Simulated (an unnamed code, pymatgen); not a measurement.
# BeCd₃: how the pattern answers Be on site 3 exchanged with Cd on site 1

Space group I4/mmm (no. 139), a = 4.2066 Å, c = 8.3585 Å.

```
site  atom    x    y    z
  2b    Cd  1/2  1/2    0
  4d    Cd  1/2    0  1/4
  2a    Be    0    0    0
```

A made-up structure: cell and coordinates come from a r2SCAN relaxation of a made-up starting structure.

The pattern is calculated, not measured: kinematic powder X-ray diffraction, neutral independent atoms without anomalous dispersion, Lorentz-polarisation factor of an unpolarised beam without monochromator (pymatgen; no thermal factor).

Radiation: Co Kα1 X-rays, λ = 1.78896 Å; lines of intensity 0.1 or more. Sites are counted in the order of the table. The series: Be on site 3 exchanged with Cd on site 1. At x = 0.4 the mixed sites hold 0.6 Cd, 0.4 Be (multiplicity 2); 0.6 Be, 0.4 Cd (multiplicity 2), and the other members scale with x.

Line positions don't change along the series; relative intensities do.

```
2θ (°)  hkl  x = 0   0.02   0.05   0.08    0.4
 24.72  002   10.2   10.2   10.2   10.2   10.2
 27.54  101   31.4   29.0   25.5   22.2    1.3
 35.00  110    8.6    8.6    8.6    8.6    8.6
 43.32  112  100.0  100.0  100.0  100.0  100.0
 45.30  103    8.5    7.8    6.9    6.0    0.3
 50.34  200   32.2   32.2   32.2   32.2   32.2
 50.69  004   15.8   15.8   15.8   15.8   15.8
 56.86  202    4.3    4.3    4.3    4.3    4.3
 58.34  211    8.0    7.4    6.5    5.6    0.3
 63.08  114    3.1    3.1    3.1    3.1    3.1
 70.02  213    4.6    4.2    3.7    3.2    0.2
 70.31  105    2.3    2.1    1.8    1.6   <0.1
 73.94  220   10.2   10.2   10.2   10.2   10.2
 74.23  204   20.1   20.1   20.1   20.1   20.1
 79.34  222    1.6    1.6    1.6    1.6    1.6
 79.89  006    0.4    0.4    0.4    0.4    0.4
 80.61  301    1.6    1.4    1.3    1.1   <0.1
 84.51  310    1.4    1.4    1.4    1.4    1.4
 89.77  312   26.0   26.0   26.0   26.0   26.0
 90.31  116   12.9   12.9   12.9   12.9   12.9
 91.15  303    1.2    1.1    1.0    0.9   <0.1
 91.42  215    2.4    2.2    2.0    1.7   <0.1
 95.16  224   12.0   12.0   12.0   12.0   12.0
100.73  206    1.1    1.1    1.1    1.1    1.1
101.45  321    2.2    2.0    1.8    1.5   <0.1
102.28  107    1.1    1.0    0.9    0.8   <0.1
105.71  314    2.1    2.1    2.1    2.1    2.1
112.44  323    2.2    2.0    1.8    1.5   <0.1
112.73  305    1.1    1.0    0.9    0.8   <0.1
```

Among lines that reach an intensity of 2 and stay in both lists, at x = 0.4 101 falls most (31.4 to 1.3). Each list is scaled to its own strongest line, so a change of that line moves all others; ratios of lines are what counts.

The contrast between Be and Cd is 44 electrons for X-rays and 2.92 fm for neutrons (7.79 and 4.87 fm).

Measured cost of this study's runs, whether or not they are used above (BeCd3), all on 4 threads of AMD EPYC 9B45 (Zen 5), shared host:

| program | run | level | atoms | k-mesh | cutoff | runs | wall time |
| --- | --- | --- | --- | --- | --- | --- | --- |
| pymatgen | X-ray powder pattern | – | – | – | – | 5 | 0.78 to 0.83 s each |
| unnamed code | cell relaxation | r2SCAN | 4 | 9×9×9 | 500 eV | 1 | 12 s |

[Logs are printed without paths, hosts, clocks, repeated set-up lines and the standing remarks that a program may print on its own settings, such as how far it seeks lower states.]

[A formula made up here can match a known compound.]
